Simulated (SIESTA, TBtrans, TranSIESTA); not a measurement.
**Transport through Pd(111) with the stacking steps - -**

Aim: how much does the transmission of Pd(111) with the stacking steps - - hang on the level of theory, and what does each level cost? The current runs along the third cell vector; the first and last atoms are layers of the leads.

Calculated with SIESTA 5.4.2, TranSIESTA 5.4.2 and TBtrans 5.4.2; PBE, numerical atomic orbitals (DZP), PseudoDojo norm-conserving files converted to PSML; other levels are named step by step, in the first sound run; inputs show where later runs differ.

This is a report of a sequence of runs, with most program output left out.

In doubt: a PseudoDojo file used here is known to give poor structures and forces, which bears on pressures, cells, forces and phonons.

## (1) Set-up

The cell holds 16 atoms: 16 Pd. Cell: a = 2.786 Å, b = 2.786 Å, c = 36.396 Å, α = 90.0°, β = 90.0°, γ = 60.0°. Regions: left electrode layer, 3 atoms (3 Pd); scattering region, 10 atoms (10 Pd); right electrode layer, 3 atoms (3 Pd). The structure's axis is c.

As a file:

```xyz
16
Lattice="2.7860 0.0000 0.0000 1.3930 2.4127 0.0000 0.0000 0.0000 36.3962" Properties=species:S:1:pos:R:3 pbc="T T T"
Pd    0.0000    0.0000    1.1374
Pd    1.3930    0.8042    3.4121
Pd    2.7860    1.6085    5.6869
Pd    0.0000    0.0000    7.9617
Pd    1.3930    0.8042   10.2364
Pd    2.7860    1.6085   12.5112
Pd    1.3930    0.8042   14.7859
Pd    0.0000    0.0000   17.0607
Pd    1.3930    0.8042   19.3355
Pd    2.7860    1.6085   21.6102
Pd    0.0000    0.0000   23.8850
Pd    1.3930    0.8042   26.1597
Pd    2.7860    1.6085   28.4345
Pd    0.0000    0.0000   30.7093
Pd    1.3930    0.8042   32.9840
Pd    2.7860    1.6085   35.2588
```

## (2) The electrode

The half-infinite leads enter through self-energies, which come from the Hamiltonian of one bulk principal layer. This run also gives the lead's Fermi level, to which the junction is matched.

ELEC.fdf

```
SystemLabel ELEC
NumberOfAtoms 3
NumberOfSpecies 1
%block ChemicalSpeciesLabel
  1 46 Pd
%endblock ChemicalSpeciesLabel
LatticeConstant 1.0 Ang
%block LatticeVectors
  2.786001 0.000000 0.000000
  1.393000 2.412747 0.000000
  0.000000 0.000000 6.824280
%endblock LatticeVectors
AtomicCoordinatesFormat Ang
%block AtomicCoordinatesAndAtomicSpecies
  0.000000 0.000000 1.137380 1
  1.393000 0.804249 3.412140 1
  2.786001 1.608498 5.686900 1
%endblock AtomicCoordinatesAndAtomicSpecies
XC.Functional GGA
XC.Authors PBE
PAO.BasisSize DZP
PAO.EnergyShift 0.01 Ry
PAO.SplitNorm 0.15
Mesh.Cutoff 300 Ry
ElectronicTemperature 300 K
Spin non-polarized
MaxSCFIterations 200
SCF.MustConverge true
SCF.DM.Tolerance 0.0001
SCF.H.Tolerance 0.001 eV
SCF.Mixer.Method Pulay
SCF.Mixer.Weight 0.05
SCF.Mixer.History 10
WriteMullikenPop 1
%block kgrid.MonkhorstPack
  10 0 0 0.0
  0 10 0 0.0
  0 0 14 0.0
%endblock kgrid.MonkhorstPack
Diag.ParallelOverK true
TS.HS.Save true
TS.DE.Save true
```

Command:

```bash
$ OMP_NUM_THREADS=1 mpirun -n 4 siesta ELEC.fdf > dzp.lead.out
```

Run time: 11 s. Hardware: 4 MPI ranks of Arm Neoverse V1, shared host; peak memory 0.68 GiB.

Numbers from this step:

```yaml
free_energy: -11057.6030 eV
fermi_energy: -5.537 eV
orbitals: 57
largest_coupling_past_the_next_principal_layer: 0 eV
```

SIESTA lists orbital radii in bohr. The longest on the lead's atoms, 7.50 bohr, is 3.97 Å, so two such orbitals overlap up to 7.94 Å; the nearest atoms of layers two apart are 9.24 Å apart. The projectors of the pseudopotentials let the Hamiltonian reach a little farther than the overlap.

The open system couples each principal layer to its neighbours alone. The stored Hamiltonian has no element past the next layer.

## (3) Self-consistent junction, 0 V, case PBE, DZP

This step: PBE, numerical atomic orbitals (DZP), PseudoDojo norm-conserving files converted to PSML; open system by non-equilibrium Green functions (TranSIESTA 5.4.2).

The scattering region is made self-consistent with the leads attached; the density comes from a contour in the complex plane, and the charge is free to flow in or out.

DEV.fdf

```
SystemLabel DEV
NumberOfAtoms 16
NumberOfSpecies 1
%block ChemicalSpeciesLabel
  1 46 Pd
%endblock ChemicalSpeciesLabel
LatticeConstant 1.0 Ang
%block LatticeVectors
  2.786001 0.000000 0.000000
  1.393000 2.412747 0.000000
  0.000000 0.000000 36.396161
%endblock LatticeVectors
AtomicCoordinatesFormat Ang
%block AtomicCoordinatesAndAtomicSpecies
  0.000000 0.000000 1.137380 1
  1.393000 0.804249 3.412140 1
  2.786001 1.608498 5.686900 1
  0.000000 0.000000 7.961660 1
  1.393000 0.804249 10.236420 1
  2.786001 1.608498 12.511180 1
  1.393000 0.804249 14.785940 1
  0.000000 0.000000 17.060700 1
  1.393000 0.804249 19.335461 1
  2.786001 1.608498 21.610221 1
  0.000000 0.000000 23.884981 1
  1.393000 0.804249 26.159741 1
  2.786001 1.608498 28.434501 1
  0.000000 0.000000 30.709261 1
  1.393000 0.804249 32.984021 1
  2.786001 1.608498 35.258781 1
%endblock AtomicCoordinatesAndAtomicSpecies
XC.Functional GGA
XC.Authors PBE
PAO.BasisSize DZP
PAO.EnergyShift 0.01 Ry
PAO.SplitNorm 0.15
Mesh.Cutoff 300 Ry
ElectronicTemperature 300 K
Spin non-polarized
MaxSCFIterations 200
SCF.MustConverge true
SCF.DM.Tolerance 0.002
SCF.H.Tolerance 0.03 eV
TS.SCF.DM.Tolerance 0.0001
TS.SCF.H.Tolerance 2.205e-04 Ry
SCF.Mixer.Method Pulay
SCF.Mixer.Weight 0.05
SCF.Mixer.History 10
WriteMullikenPop 1
%block kgrid.MonkhorstPack
  10 0 0 0.0
  0 10 0 0.0
  0 0 2 0.0
%endblock kgrid.MonkhorstPack
%block TS.Elecs
  Left
  Right
%endblock TS.Elecs
%block TS.Elec.Left
  HS ELEC.TSHS
  DM-init bulk
  chemical-potential Left
  semi-inf-direction -A3
  electrode-position 1
  bulk true
  Eta 0.0001 eV
  Out-of-core true
  tbt.Out-of-core false
%endblock TS.Elec.Left
%block TS.Elec.Right
  HS ELEC.TSHS
  DM-init bulk
  chemical-potential Right
  semi-inf-direction +A3
  electrode-position end -1
  bulk true
  Eta 0.0001 eV
  Out-of-core true
  tbt.Out-of-core false
%endblock TS.Elec.Right
%block TS.ChemPots
  Left
  Right
%endblock TS.ChemPots
%block TS.ChemPot.Left
  mu V/2
  contour.eq
    begin
      C-Left
      T-Left
    end
%endblock TS.ChemPot.Left
%block TS.Contour.C-Left
  part circle
  from -110.0 eV + V/2 to -10 kT + V/2
  points 40
  method g-legendre
%endblock TS.Contour.C-Left
%block TS.Contour.T-Left
  part tail
  from prev to inf
  points 10
  method g-fermi
%endblock TS.Contour.T-Left
%block TS.ChemPot.Right
  mu -V/2
  contour.eq
    begin
      C-Right
      T-Right
    end
%endblock TS.ChemPot.Right
%block TS.Contour.C-Right
  part circle
  from -110.0 eV - V/2 to -10 kT - V/2
  points 40
  method g-legendre
%endblock TS.Contour.C-Right
%block TS.Contour.T-Right
  part tail
  from prev to inf
  points 10
  method g-fermi
%endblock TS.Contour.T-Right
TS.Elecs.Neglect.Principal true
TS.Contours.Eq.Pole 2.5 eV
%block TS.Contours.nEq
  neq
%endblock TS.Contours.nEq
%block TS.Contour.nEq.neq
  part line
  from -|V|/2 - 5 kT to |V|/2 + 5 kT
  delta 0.02 eV
  method mid-rule
%endblock TS.Contour.nEq.neq
Diag.ParallelOverK true
SaveElectrostaticPotential true
DM.UseSaveDM true
SolutionMethod transiesta
TS.Voltage 0 eV
TS.SCF.dQ.Converge false
TS.Contours.nEq.Eta 0.005 eV
```

Command:

```bash
$ OMP_NUM_THREADS=1 mpirun -n 4 siesta DEV.fdf > dzp.scf0.out
```

The job ended after 5.8 min (4 MPI ranks; peak memory 1 GiB).

This step gave:

| Quantity | Value |
| --- | --- |
| orbitals | 304 |
| excess charge of the open region | 8.00e-4 e |

The open region is not held to a fixed charge; it ends 8.0e-4 electron over neutrality, which is small.

## (4) T(E) at 0 V, case PBE, DZP

This step: PBE, numerical atomic orbitals (DZP), PseudoDojo norm-conserving files converted to PSML; open system by non-equilibrium Green functions (TBtrans 5.4.2).

With the Hamiltonian fixed, the transmission follows on an energy grid along the real axis; no further self-consistency is needed.

TBT.fdf

```
TS.Voltage 0 eV
%block TBT.k
  18 0 0 0.0
  0 18 0 0.0
  0 0 1 0.0
%endblock TBT.k
%block TBT.Contour.line
  from -1.02 eV to 1.02 eV
  delta 0.04 eV
  method mid-rule
%endblock TBT.Contour.line
TBT.T.Bulk true
TBT.DOS.Gf true
TBT.T.Eig 0
TBT.Elecs.Eta 0.0001 eV
%include DEV.fdf
```

Command:

```bash
$ OMP_NUM_THREADS=1 mpirun -n 4 tbtrans TBT.fdf > dzp.tbt0.out
```

Elapsed: 53 s, on 4 MPI ranks; peak memory 0.18 GiB.

This step gave:

* transmission at the Fermi level: 0.9185
* open channels of the lead: 1.390
* conductance: 0.9281 G₀
* conductance per area: 1.07e15 S/m²
* thermopower: 20.38 μV/K

One spin. Table of transmission by energy, zero at the Fermi level:

energy (eV), transmission and a bar from the least value:
```
   -1.000       1.45 ########################
   -0.920       1.40 ######################
   -0.800       1.43 #######################
   -0.720       1.55 ##########################
   -0.600       1.55 ##########################
   -0.520       1.54 ##########################
   -0.440       1.61 ###########################
   -0.320       1.63 ############################
   -0.280       1.73 ##############################
   -0.240       1.68 #############################
   -0.160       1.52 #########################
   -0.040       1.00 #############
    0.000       0.92 ###########
    0.040       0.84 ##########
    0.160       0.59 ####
    0.240       0.44 #
    0.320       0.42 
    0.440       0.48 #
    0.520       0.51 ##
    0.600       0.51 ##
    0.720       0.52 ##
    0.800       0.52 ##
    0.920       0.53 ###
    1.000       0.53 ###
```

At the mean Fermi level; k in fractions of b1, b2. Transmission by k, the first 40 of 164 rows:

```csv
k1,k2,weight,t
-0.4444,4.30e-17,0.006173,1.548
-0.3889,1.05e-17,0.006173,1.472
-0.3333,1.33e-17,0.006173,1.841
-0.2778,-1.48e-18,0.006173,1.871
-0.2222,2.15e-17,0.006173,1.707
-0.1667,6.67e-18,0.006173,1.281
-0.1111,1.08e-17,0.006173,0.9912
-0.05556,5.38e-18,0.006173,0.9976
0,0,0.003086,0.9999
0.5,1.16e-19,0.003086,1.934
-0.4444,0.05556,0.006173,1.159
-0.3889,0.05556,0.006173,0.612
-0.3333,0.05556,0.006173,0.4073
-0.2778,0.05556,0.006173,1.314
-0.2222,0.05556,0.006173,0.8655
-0.1667,0.05556,0.006173,0.924
-0.1111,0.05556,0.006173,0.9647
-0.05556,0.05556,0.006173,0.9975
0,0.05556,0.006173,0.9976
0.05556,0.05556,0.006173,0.9976
0.1111,0.05556,0.006173,0.9975
0.1667,0.05556,0.006173,0.9648
0.2222,0.05556,0.006173,0.924
0.2778,0.05556,0.006173,0.8657
0.3333,0.05556,0.006173,1.314
0.3889,0.05556,0.006173,0.4089
0.4444,0.05556,0.006173,0.6097
0.5,0.05556,0.006173,1.156
-0.4444,0.1111,0.006173,0.6702
-0.3889,0.1111,0.006173,0.6907
-0.3333,0.1111,0.006173,0.6681
-0.2778,0.1111,0.006173,0.3242
-0.2222,0.1111,0.006173,0.8431
-0.1667,0.1111,0.006173,0.8368
-0.1111,0.1111,0.006173,0.8569
-0.05556,0.1111,0.006173,0.9647
0,0.1111,0.006173,0.9912
0.05556,0.1111,0.006173,0.9975
0.1111,0.1111,0.006173,0.9912
0.1667,0.1111,0.006173,0.9648
```

Mulliken DOS an atom, one spin over height of the atomic layer and energy from the Fermi level.

Values in states/eV, 22 rows by 10 columns, each cell a mean:
```
0.09 0.09 0.08 0.08 0.08 0.09 0.09 0.09 0.09 0.09
0.09 0.09 0.08 0.08 0.08 0.09 0.09 0.10 0.10 0.10
0.09 0.08 0.08 0.08 0.08 0.08 0.09 0.09 0.09 0.09
0.08 0.08 0.08 0.09 0.08 0.08 0.08 0.08 0.08 0.08
0.10 0.10 0.10 0.10 0.10 0.10 0.10 0.10 0.10 0.11
0.22 0.23 0.20 0.20 0.20 0.23 0.22 0.20 0.18 0.17
0.15 0.18 0.20 0.22 0.20 0.18 0.15 0.14 0.13 0.13
0.11 0.12 0.14 0.16 0.14 0.13 0.11 0.11 0.11 0.11
0.34 0.27 0.22 0.16 0.22 0.27 0.32 0.36 0.38 0.40
0.76 0.68 0.60 0.44 0.60 0.69 0.74 0.69 0.63 0.60
0.99 1.09 1.13 1.13 1.13 1.09 0.95 0.97 0.96 1.05
1.46 1.46 1.35 1.33 1.35 1.46 1.41 1.40 1.44 1.46
1.62 1.59 1.54 1.56 1.54 1.59 1.56 1.56 1.55 1.55
1.35 1.28 1.32 1.36 1.32 1.29 1.31 1.37 1.35 1.48
1.10 1.09 1.13 1.18 1.13 1.10 1.07 1.05 1.02 1.08
0.98 0.99 0.95 1.08 0.95 0.99 0.95 0.94 0.98 1.00
0.70 0.84 0.79 0.95 0.79 0.84 0.68 0.72 0.75 0.81
0.87 0.90 0.84 0.93 0.84 0.90 0.85 0.92 0.95 0.96
1.00 0.97 0.95 0.96 0.95 0.97 0.98 1.00 0.97 1.00
0.82 0.85 0.82 0.83 0.82 0.85 0.80 0.83 0.84 0.89
0.79 0.73 0.76 0.79 0.76 0.73 0.77 0.78 0.83 0.84
0.86 0.75 0.78 0.72 0.78 0.75 0.84 0.82 0.84 0.87
```
Columns: height of the atomic layer (Å) from 7.96 to 28.4; rows upwards: energy from the Fermi level (eV) from -1 to 1.

One spin. Table of open channels of the lead by energy, zero at the Fermi level:

energy (eV), open channels of the lead and a bar from the least value:
```
   -1.000       1.87 ###########################
   -0.960       1.83 ##########################
   -0.880       1.72 ########################
   -0.840       1.73 ########################
   -0.800       1.79 #########################
   -0.720       1.91 ###########################
   -0.680       1.91 ###########################
   -0.640       1.89 ###########################
   -0.560       1.78 #########################
   -0.520       1.74 ########################
   -0.440       1.89 ###########################
   -0.400       1.87 ###########################
   -0.360       1.93 ############################
   -0.280       1.96 #############################
   -0.240       2.02 ##############################
   -0.200       2.04 ##############################
   -0.120       1.94 ############################
   -0.080       1.81 ##########################
   -0.040       1.58 #####################
    0.000       1.39 ##################
    0.040       1.15 #############
    0.080       1.00 ##########
    0.120       0.91 ########
    0.200       0.70 ####
    0.240       0.61 ##
    0.280       0.48 
    0.360       0.48 
    0.400       0.48 
    0.440       0.52 #
    0.520       0.52 #
    0.560       0.52 #
    0.640       0.52 #
    0.680       0.52 #
    0.720       0.52 #
    0.800       0.58 ##
    0.840       0.58 ##
    0.880       0.58 ##
    0.960       0.58 ##
    1.000       0.58 ##
```

One spin; device region. The density of states, device by energy, zero at the Fermi level; read off at these points:

```csv
energy (eV),"density of states, device (states/eV)"
-1.000,8.27
-0.960,7.78
-0.880,7.55
-0.840,8.01
-0.800,7.89
-0.720,9.52
-0.680,9.82
-0.640,10.5
-0.560,7.43
-0.520,7.40
-0.440,9.05
-0.400,10.4
-0.360,10.9
-0.280,11.3
-0.240,12.8
-0.200,15.2
-0.120,16.4
-0.080,16.5
-0.040,12.7
0.000,13.1
0.040,10.3
0.080,9.15
0.120,6.12
0.200,3.70
0.240,3.12
0.280,1.14
0.360,1.26
0.400,1.33
0.440,2.07
0.480,2.82
0.520,1.67
0.560,1.24
0.640,0.889
0.680,0.832
0.720,0.795
0.800,0.877
0.840,0.905
0.880,0.916
0.960,0.877
1.000,0.841
```

The conductance is 0.928 G0. By hand: With G0 = 2e²/h = 77.48 µS, G = 0.928 × 77.48 µS = 71.9 µS, a resistance of 13.9 kΩ a cell. Mott's formula S = −(π²k²T/3e) d ln T/dE has the factor 7.33 µV/K × eV at 300 K; T(−0.05 eV) = 1.045 and T(+0.05 eV) = 0.8135 give a slope of -2.50 per eV and S ≈ 18.4 µV/K, against 20.4 from the full integral. Per area that is a resistance of 9.3e-4 Ω µm², or 0.307 fΩ m² once the contact resistance of the lead's 1.383 channels (thermal mean) is taken off.

## (5) The junction at zero bias, case basis DZ

This step: PBE, numerical atomic orbitals (DZ), PseudoDojo norm-conserving files converted to PSML; open system by non-equilibrium Green functions (TranSIESTA 5.4.2).

Changed here: basis DZ. A smaller basis is cheaper as a rule and a larger one more complete; the conductance shows what that is worth. The electrode was run again at this level first.

Changes to DEV.fdf since step 3:

```diff
@@ -33,3 +33,3 @@
 XC.Authors PBE
-PAO.BasisSize DZP
+PAO.BasisSize DZ
 PAO.EnergyShift 0.01 Ry
```

Command:

```bash
$ OMP_NUM_THREADS=1 mpirun -n 4 siesta DEV.fdf > dz.scf0.out
```

The job ended after 1.8 min (4 MPI ranks; peak memory 0.83 GiB).

The open region is not held to a fixed charge; it ends 5.3e-4 electron over neutrality, which is small.

## (6) T(E) at 0 V, case basis DZ

This step: PBE, numerical atomic orbitals (DZ), PseudoDojo norm-conserving files converted to PSML; open system by non-equilibrium Green functions (TBtrans 5.4.2).

TBT.fdf is that of step 4.

Command:

```bash
$ OMP_NUM_THREADS=1 mpirun -n 4 tbtrans TBT.fdf > dz.tbt0.out
```

Wall time 35 s (4 MPI ranks); peak memory 0.18 GiB.

One spin. Transmission against energy, zero at the Fermi level:

energy (eV), transmission and a bar from the least value:
```
   -1.000       1.59 ##########################
   -0.960       1.56 #########################
   -0.880       1.53 #########################
   -0.840       1.51 ########################
   -0.800       1.53 #########################
   -0.720       1.66 ############################
   -0.680       1.67 ############################
   -0.640       1.66 ############################
   -0.560       1.63 ###########################
   -0.520       1.62 ###########################
   -0.440       1.65 ###########################
   -0.400       1.68 ############################
   -0.360       1.70 #############################
   -0.280       1.76 ##############################
   -0.240       1.69 ############################
   -0.200       1.67 ############################
   -0.120       1.30 ####################
   -0.080       1.15 #################
   -0.040       0.97 ############
    0.000       0.90 ###########
    0.040       0.81 #########
    0.080       0.73 #######
    0.120       0.66 ######
    0.200       0.48 ##
    0.240       0.43 #
    0.280       0.40 
    0.360       0.43 #
    0.400       0.45 #
    0.440       0.49 ##
    0.520       0.50 ##
    0.560       0.51 ##
    0.640       0.52 ###
    0.680       0.52 ###
    0.720       0.52 ###
    0.800       0.52 ###
    0.840       0.52 ###
    0.880       0.51 ##
    0.960       0.52 ###
    1.000       0.52 ###
```

The conductance is 0.903 G0, 2.7 % under that of the case PBE, DZP. Per area that is a resistance of 9.6e-4 Ω µm², or 0.336 fΩ m² once the contact resistance of the lead's 1.388 channels (thermal mean) is taken off.

## (7) Self-consistent junction, 0 V, case two zetas on s and p semicore shells

This step: PBE, numerical atomic orbitals (DZP), PseudoDojo norm-conserving files converted to PSML; open system by non-equilibrium Green functions (TranSIESTA 5.4.2).

Changed here: two zetas on s and p semicore shells. A second zeta on the semicore shells lowers the energy and can shift d bands. The electrode was run again at this level first.

Changes to DEV.fdf since step 5:

```diff
@@ -33,3 +33,3 @@
 XC.Authors PBE
-PAO.BasisSize DZ
+PAO.BasisSize DZP
 PAO.EnergyShift 0.01 Ry
@@ -49,2 +49,13 @@
 WriteMullikenPop 1
+%block PAO.Basis
+Pd 4
+  n=4 0 2
+    0.0 0.0
+  n=5 0 2 P 1
+    0.0 0.0
+  n=4 1 2
+    0.0 0.0
+  n=4 2 2
+    0.0 0.0
+%endblock PAO.Basis
 %block kgrid.MonkhorstPack
```

Command:

```bash
$ OMP_NUM_THREADS=1 mpirun -n 4 siesta DEV.fdf > semicore.scf0.out
```

Run time: 12 min. Hardware: 4 MPI ranks; peak memory 1 GiB.

The open region is not held to a fixed charge; it ends 9.5e-4 electron over neutrality, which is small.

## (8) T(E) at 0 V, case two zetas on s and p semicore shells

This step: PBE, numerical atomic orbitals (DZP), PseudoDojo norm-conserving files converted to PSML; open system by non-equilibrium Green functions (TBtrans 5.4.2).

TBT.fdf is that of step 6.

Command:

```bash
$ OMP_NUM_THREADS=1 mpirun -n 4 tbtrans TBT.fdf > semicore.tbt0.out
```

Run time: 87 s. Hardware: 4 MPI ranks; peak memory 0.19 GiB.

One spin. Transmission against energy, zero at the Fermi level:

```csv
energy (eV),transmission
-1.000,1.42
-0.920,1.38
-0.800,1.42
-0.720,1.51
-0.600,1.54
-0.520,1.53
-0.440,1.60
-0.320,1.68
-0.280,1.74
-0.240,1.68
-0.160,1.52
-0.040,1.01
0.000,0.938
0.040,0.853
0.160,0.594
0.240,0.445
0.320,0.423
0.440,0.492
0.520,0.504
0.600,0.514
0.720,0.519
0.800,0.528
0.920,0.533
1.000,0.539
```

The conductance is 0.942 G0, 1.5 % over that of the case PBE, DZP. Per area that is a resistance of 9.2e-4 Ω µm², or 0.309 fΩ m² once the contact resistance of the lead's 1.416 channels (thermal mean) is taken off.

## (9) Self-consistent junction, 0 V

This step: PBE, numerical atomic orbitals (TZP), PseudoDojo norm-conserving files converted to PSML; open system by non-equilibrium Green functions (TranSIESTA 5.4.2).

Changed here: basis TZP, energy shift 0.002 Ry. A smaller basis is cheaper as a rule and a larger one more complete; the conductance shows what that is worth. The electrode was run again at this level first.

Changes to DEV.fdf since step 7:

```diff
@@ -33,4 +33,4 @@
 XC.Authors PBE
-PAO.BasisSize DZP
-PAO.EnergyShift 0.01 Ry
+PAO.BasisSize TZP
+PAO.EnergyShift 0.002 Ry
 PAO.SplitNorm 0.15
@@ -49,13 +49,2 @@
 WriteMullikenPop 1
-%block PAO.Basis
-Pd 4
-  n=4 0 2
-    0.0 0.0
-  n=5 0 2 P 1
-    0.0 0.0
-  n=4 1 2
-    0.0 0.0
-  n=4 2 2
-    0.0 0.0
-%endblock PAO.Basis
 %block kgrid.MonkhorstPack
```

Command:

```bash
$ OMP_NUM_THREADS=1 mpirun -n 4 siesta DEV.fdf > long.scf0.out
```

Wall time 63 min (4 MPI ranks); peak memory 1.6 GiB.

The run stopped without converging, so none of its numbers is a property of the system.

The cycle did not settle within its cap; gentler mixing or a higher electronic temperature are the usual first tries.

(Part 1 of 2 ends here.)

[Logs are printed without paths, hosts, clocks, repeated set-up lines and the standing remarks that a program may print on its own settings, such as how far it seeks lower states.]

[Hosts, paths, dates, database ids (printed as entryN), source tags and the programs' standing remarks are cut or masked in the printed files.]
